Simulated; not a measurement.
# Hybrid functionals on random alloy of the tetragonal HfO2-TiO2 line, x = 0.3125 (96 atoms), part 3 of 3

Aim: see how levels and forces of random alloy of the tetragonal HfO2-TiO2 line, x = 0.3125 (96 atoms) change from semilocal to hybrid functionals, and at what cost.

Kohn-Sham DFT, PBE, PAW (set soft_2), plane waves.

The cell: 22 Hf, 64 O and 10 Ti. The host structure and its lattice constant were typed by rule, without a check against the phase diagram. The Brillouin zone is sampled at Γ only, in a cell whose shortest periodic width is 10 Å. The levels lack spin–orbit coupling.

So far. Step 6 (Functional PBEsol): Forces differ from the reference by 34 meV/Å r.m.s., 4.8 % of their size; the pressure by -7.8 GPa and the gap by -0.023 eV. Step 7 (Another setting: scf.eigensolver.kind = "davidson"): Forces differ from the reference by 0.011 meV/Å r.m.s., 0.0015 % of their size. It took 21 s and 11 cycles; the reference's time can't be set against it, since the two runs asked for unlike analyses.

## (9) What the reference run shows

The comparisons rest on this run, so its electronic structure is set out here.

Length of the force by element:

| element | coordination | atoms | mean length of the force (eV/Å) | spread | least | most |
| --- | --- | --- | --- | --- | --- | --- |
| Hf | all | 22 | 0.786 | 0.284 | 0.348 | 1.33 |
| O | all | 64 | 1.21 | 0.651 | 0.254 | 2.47 |
| Ti | all | 10 | 0.521 | 0.179 | 0.249 | 0.794 |

Löwdin charges by element (they lack the spilled electrons, 0.030 e an atom on average):

| element | coordination | atoms | mean charge (e) | spread | least | most |
| --- | --- | --- | --- | --- | --- | --- |
| Hf | all | 22 | 1.41 | 0.0076 | 1.40 | 1.43 |
| O | all | 64 | -0.665 | 0.0064 | -0.679 | -0.647 |
| Ti | all | 10 | 1.44 | 0.0027 | 1.43 | 1.44 |

Density of states as counts of states in windows of 1 eV (from the Fermi level), total and the larger projections:

| from (eV) | to (eV) | total | O p | Hf d | Ti d |
| --- | --- | --- | --- | --- | --- |
| -10 | -8 | 0.0 | 0.0 | 0.0 | 0.0 |
| -8 | -7 | 0.3 | 0.2 | 0.1 | 0.0 |
| -7 | -6 | 9.8 | 6.7 | 1.9 | 0.4 |
| -6 | -5 | 79.7 | 57.8 | 14.5 | 4.7 |
| -5 | -4 | 67.9 | 51.2 | 7.4 | 4.6 |
| -4 | -3 | 90.1 | 74.8 | 6.2 | 4.3 |
| -3 | -2 | 64.4 | 54.2 | 4.4 | 3.6 |
| -2 | -1 | 71.6 | 65.3 | 2.4 | 2.3 |
| -1 | 0 | 0.2 | 0.2 | 0.0 | 0.0 |
| 0 | 1 | 0.9 | 0.0 | 0.0 | 0.8 |
| 1 | 2 | 39.3 | 4.4 | 0.8 | 33.4 |
| 2 | 3 | 42.6 | 7.0 | 3.1 | 29.5 |
| 3 | 4 | 19.9 | 4.5 | 3.6 | 10.9 |
| 4 | 5 | 70.8 | 10.0 | 56.1 | 1.7 |

The curve was stored every 0.10 eV, coarse against its broadening of 0.08 eV, so these counts are rough.

Between -26 and -10 eV lie 436 more states.

The stored curve holds about 820 of the 1076 electrons; the rest, give or take the few that broadening carries across the Fermi level, lie in deeper levels below its range.

The levels nearest the highest filled one (over half full), pooled over k-points and spins:

| level less the highest filled one (eV) | occupation |
| --- | --- |
| -0.117 | 2 |
| -0.115 | 2 |
| -0.0809 | 2 |
| -0.0616 | 2 |
| -0.0132 | 2 |
| 0 | 2 |
| 2.10 | 0 |
| 2.19 | 0 |
| 2.22 | 0 |
| 2.26 | 0 |
| 2.27 | 0 |
| 2.32 | 0 |

Electrostatic potential energy in the ac plane at fractional y = 0.124, with atoms of Hf and Ti within 0.2 Å of it. With pseudopotentials it is smooth inside the atoms' cores, unlike the true potential.

Ten even steps from '0' (-26 eV) to '9' (19 eV), each cell a mean:
```
9999986678999999998765689999
9999842126899999997310158999
9999620003899999986101027999
9999720004899999986100037999
9999863347999999998522368999
9999988789999889999877789999
6789999999987556899999999986
1268999999973101589999999741
0048999999851010279999999620
0148999999862000379999999730
3579999999985223689999999864
8899999999998777899988999998
9999976568999999998755689999
9999731025899999997300158999
9998500103799999986101027999
9998610003799999986100037999
9999742136899999998532368999
8999987778999889999877889998
5689999999987556899999999876
0258999999973001589999999731
1037999999851010279999998510
0037999999862000379999998610
1368999999985324689999999852
7789999999998778899988999987
```
Columns run along a (10.0 Å; values clipped at the 3rd and 97th percentile), rows up along c (10.3 Å). Atoms in or near the plane, at fractional coordinates: Hf at (0.25, 0.37), Hf at (0.00, 0.12), Ti at (0.25, 0.87), Ti at (0.00, 0.63), Hf at (0.75, 0.38), Hf at (0.50, 0.13), Hf at (0.75, 0.87), Hf at (0.50, 0.62).

Valence density in the ac plane at fractional y = 0.124, with atoms of Hf and Ti within 0.2 Å of it. It is the smooth field of the valence electrons, not physical close to the nuclei.

Values in e/Å³, 13 rows by 16 columns, each cell a mean:
```
 0  0  0  1  1  0  0  0  0  0  0  2  3  1  0  0
 0  0  0  5  8  1  0  0  0  0  1 13 22  3  0  0
 0  0  0  1  2  0  0  0  0  0  0  2  4  1  0  0
 1  0  0  0  0  0  0  1  1  0  0  0  0  0  0  0
 7  1  0  0  0  0  1 12 19  2  0  0  0  0  0  5
 3  0  0  0  0  0  0  5  8  1  0  0  0  0  0  2
 0  0  0  0  0  0  0  0  0  0  0  0  0  0  0  0
 0  0  1  9 12  1  0  0  0  0  1  9 14  2  0  0
 0  0  1 11 15  2  0  0  0  0  1  9 13  2  0  0
 0  0  0  0  0  0  0  0  0  0  0  0  0  0  0  0
 7  1  0  0  0  0  0  5  8  1  0  0  0  0  0  5
20  2  0  0  0  0  1 12 19  2  0  0  0  0  1 13
 1  0  0  0  0  0  0  1  1  0  0  0  0  0  0  1
```
Columns run along a (10.0 Å), rows up along c (10.3 Å). Atoms in or near the plane, at fractional coordinates: Hf at (0.25, 0.37), Hf at (0.00, 0.12), Ti at (0.25, 0.87), Ti at (0.00, 0.63), Hf at (0.75, 0.38), Hf at (0.50, 0.13), Hf at (0.75, 0.87), Hf at (0.50, 0.62).

Mean Löwdin charges: Hf +1.41, O -0.66, Ti +1.44 e. The largest share in the top eV of filled states is O p (92 % of the projected weight), and in the lowest eV of empty states Ti d (86 % of the projected weight).

## (10) Distances and neighbours

Bonds and neighbours are counted at the geometry of the runs.

Density 8.76 g/cm³, 10.71 Å³ an atom.

Pair distribution functions g(r), in bins of 0.2 Å:

| r (Å) | total | O-O | O-Hf | O-Ti | Hf-Hf | Hf-Ti | Ti-Ti |
| --- | --- | --- | --- | --- | --- | --- | --- |
| 1.90 | 0.14 | 0.00 | 0.37 | 0.16 | 0.00 | 0.00 | 0.00 |
| 2.10 | 2.58 | 0.00 | 5.76 | 5.94 | 0.00 | 0.00 | 0.00 |
| 2.30 | 2.04 | 0.00 | 4.55 | 4.63 | 0.00 | 0.00 | 0.00 |
| 2.50 | 2.43 | 5.41 | 0.10 | 0.00 | 0.00 | 0.00 | 0.00 |
| 2.70 | 0.21 | 0.46 | 0.00 | 0.00 | 0.00 | 0.00 | 0.00 |
| 2.90 | 0.00 | 0.00 | 0.00 | 0.00 | 0.00 | 0.00 | 0.00 |
| 3.10 | 0.10 | 0.22 | 0.00 | 0.00 | 0.00 | 0.00 | 0.00 |
| 3.30 | 0.99 | 2.22 | 0.00 | 0.00 | 0.00 | 0.00 | 0.00 |
| 3.50 | 1.92 | 2.04 | 0.00 | 0.00 | 9.12 | 8.21 | 12.95 |
| 3.70 | 0.33 | 0.02 | 0.00 | 0.00 | 3.21 | 3.12 | 0.62 |
| 3.90 | 0.84 | 1.42 | 0.48 | 0.53 | 0.00 | 0.00 | 0.00 |
| 4.10 | 1.99 | 0.21 | 4.29 | 4.25 | 0.00 | 0.00 | 0.00 |
| 4.30 | 2.22 | 2.25 | 2.74 | 2.73 | 0.00 | 0.00 | 0.00 |
| 4.50 | 0.75 | 0.43 | 1.26 | 1.28 | 0.00 | 0.00 | 0.00 |
| 4.70 | 0.00 | 0.00 | 0.00 | 0.00 | 0.00 | 0.00 | 0.00 |
| 4.90 | 0.38 | 0.56 | 0.00 | 0.00 | 1.09 | 1.21 | 0.99 |
| 5.10 | 0.62 | 0.93 | 0.00 | 0.00 | 1.71 | 2.29 | 0.97 |
| 5.30 | 1.40 | 0.93 | 2.20 | 2.21 | 0.00 | 0.00 | 0.00 |
| 5.50 | 1.02 | 0.98 | 1.30 | 1.29 | 0.00 | 0.00 | 0.00 |
| 5.70 | 1.70 | 2.26 | 1.57 | 1.57 | 0.00 | 0.00 | 0.00 |
| 5.90 | 0.59 | 1.33 | 0.00 | 0.00 | 0.00 | 0.00 | 0.00 |
| 6.10 | 0.88 | 0.61 | 0.00 | 0.00 | 5.30 | 5.75 | 5.20 |
| 6.30 | 1.51 | 2.42 | 0.34 | 0.33 | 2.47 | 2.81 | 1.68 |
| 6.50 | 1.60 | 0.31 | 3.28 | 3.31 | 0.00 | 0.00 | 0.00 |
| 6.70 | 0.27 | 0.00 | 0.61 | 0.58 | 0.00 | 0.00 | 0.00 |
| 6.90 | 0.24 | 0.00 | 0.53 | 0.54 | 0.00 | 0.00 | 0.00 |
| 7.10 | 0.90 | 1.35 | 0.00 | 0.00 | 2.56 | 2.85 | 2.58 |
| 7.30 | 1.80 | 1.12 | 2.85 | 2.83 | 0.36 | 0.36 | 0.00 |

Bonds by pair of elements; cutoffs follow the first minimum of g(r), held within bounds set by covalent radii, and pairs that aren't listed don't count as bonded:

| pair A-B | cutoff (Å) | bonds | mean length (Å) | spread (Å) | shortest (Å) | B about A | A about B |
| --- | --- | --- | --- | --- | --- | --- | --- |
| O-Hf | 2.82 | 176 | 2.19 | 0.151 | 1.98 | 2.75 | 8 |
| O-Ti | 2.64 | 80 | 2.2 | 0.153 | 1.99 | 1.25 | 8 |

How many atoms have how many bonded neighbours:

| element | mean | 4 | 8 |
| --- | --- | --- | --- |
| Hf | 8 | 0 | 22 |
| O | 4 | 64 | 0 |
| Ti | 8 | 0 | 10 |

First main peaks of g(r), for some of the pairs, lie near 2.56 Å (O-O), 2.04 Å (O-Hf), 2.05 Å (O-Ti), 3.57 Å (Hf-Hf), 3.57 Å (Hf-Ti) and 3.56 Å (Ti-Ti). With the cutoffs above, all Hf atoms have 8, all O atoms have 4 and all Ti atoms have 8 bonded neighbours.

A closer look about O70, which bears the longest force: 15 atoms, nearest first, numbered in the order of the input, with positions taken from that point.

| atom | x | y | z | distance (Å) | bonds | Löwdin charge (e) | Fx | Fy | Fz (eV/Å) |
| --- | --- | --- | --- | --- | --- | --- | --- | --- | --- |
| O70 | 0.00 | 0.00 | 0.00 | 0.00 | 4 | -0.66 | 1.67 | 1.77 | -0.39 |
| Hf62 | -1.21 | -1.23 | 0.98 | 1.98 | 8 | 1.41 | 0.00 | -0.12 | 0.78 |
| Ti20 | 1.29 | 1.28 | 1.01 | 2.07 | 8 | 1.44 | -0.46 | 0.15 | 0.15 |
| Ti19 | 1.26 | -1.22 | -1.57 | 2.35 | 8 | 1.44 | -0.09 | 0.14 | -0.18 |
| Ti61 | -1.26 | 1.28 | -1.57 | 2.39 | 8 | 1.44 | 0.34 | 0.33 | 0.08 |
| O57 | 0.06 | -0.02 | 2.52 | 2.52 | 4 | -0.66 | -0.82 | 1.36 | -0.33 |
| O66 | -0.01 | -2.46 | -0.55 | 2.52 | 4 | -0.66 | 1.25 | 0.95 | -0.79 |
| O72 | -2.49 | 0.00 | -0.54 | 2.55 | 4 | -0.66 | 1.28 | 1.55 | -0.52 |
| O24 | 2.49 | -0.01 | -0.56 | 2.55 | 4 | -0.66 | 0.19 | 0.50 | -0.88 |
| O90 | 0.02 | 2.53 | -0.57 | 2.59 | 4 | -0.67 | -0.99 | -1.44 | -0.59 |
| O69 | -0.01 | -0.01 | -2.65 | 2.65 | 4 | -0.67 | 0.19 | 0.21 | 2.29 |
| O65 | 0.06 | -2.45 | 2.03 | 3.19 | 4 | -0.67 | -0.20 | -0.46 | -0.22 |
| O71 | -2.49 | 0.00 | 2.04 | 3.22 | 4 | -0.67 | 0.34 | -0.01 | 0.00 |
| O89 | 0.02 | 2.55 | 2.03 | 3.25 | 4 | -0.67 | 1.32 | -1.21 | -0.61 |
| O23 | 2.54 | 0.05 | 2.06 | 3.27 | 4 | -0.66 | 0.07 | -0.06 | -2.19 |

The column of bonds counts only the pairs O-Hf within 2.82 Å, O-Ti within 2.64 Å; other neighbours, such as metal atoms beside each other in a compound, aren't counted, and periodic images can show an atom twice.

## (11) Outcome

```yaml
free_energy_per_atom: -4243.0046 eV/atom
density: 8.765 g/cm³
pressure: 3.539 GPa
r_m_s_force_component: 0.6968 eV/Å
spacing_of_highest_filled_and_lowest_empty_level: 2.103 eV
wall_time_of_the_6_dft_runs: 5.4 min
```

**Reading.** In order of size, the gap is 2.03 eV (LDA), 2.08 eV (PBEsol), 2.10 eV (PBE), 2.43 eV (r2SCAN) and 3.60 eV (HSE06). Among the changes of functional, dispersion, potentials or spin set against this reference, functional HSE06 moves the forces most, by 81 meV/Å r.m.s. (12 %). The gap changes by +1.50 eV with HSE06.

The highest filled and lowest empty levels differ by 2.10 eV at Γ alone; the mesh holds the band edges only if they fold onto it, so the gap at this level can be narrower or closed. With the cutoffs above, all Hf atoms have 8, all O atoms have 4 and all Ti atoms have 8 bonded neighbours.

**Limits.** The geometry was built by rule, was displaced at random and isn't relaxed at this level: its force components are 0.70 eV/Å r.m.s. The pressure of 3.5 GPa belongs to a cell and atoms that aren't relaxed at this level.

Wall times in the study that this comes from, which may hold more runs than are used here (SCF and DOS, Hf11Ti5O32, 96 atoms, k-mesh 1×1×1), all on 4 threads of AMD EPYC 9B45 (Zen 5), shared host:

| level | cutoff | runs | wall time |
| --- | --- | --- | --- |
| PBE | 420 eV | 2 | 12 to 21 s each |
| HSE06 | 420 eV | 1 | 4 min |
| r2SCAN | 500 eV | 1 | 24 s |
| LDA | 420 eV | 1 | 12 s |
| PBEsol | 420 eV | 1 | 14 s |

[Logs are printed without paths, hosts, clocks, repeated set-up lines and the standing remarks that a program may print on its own settings, such as how far it seeks lower states.]

[Hosts, paths, dates, database ids (printed as entryN), source tags and the programs' standing remarks are cut or masked in the printed files.]
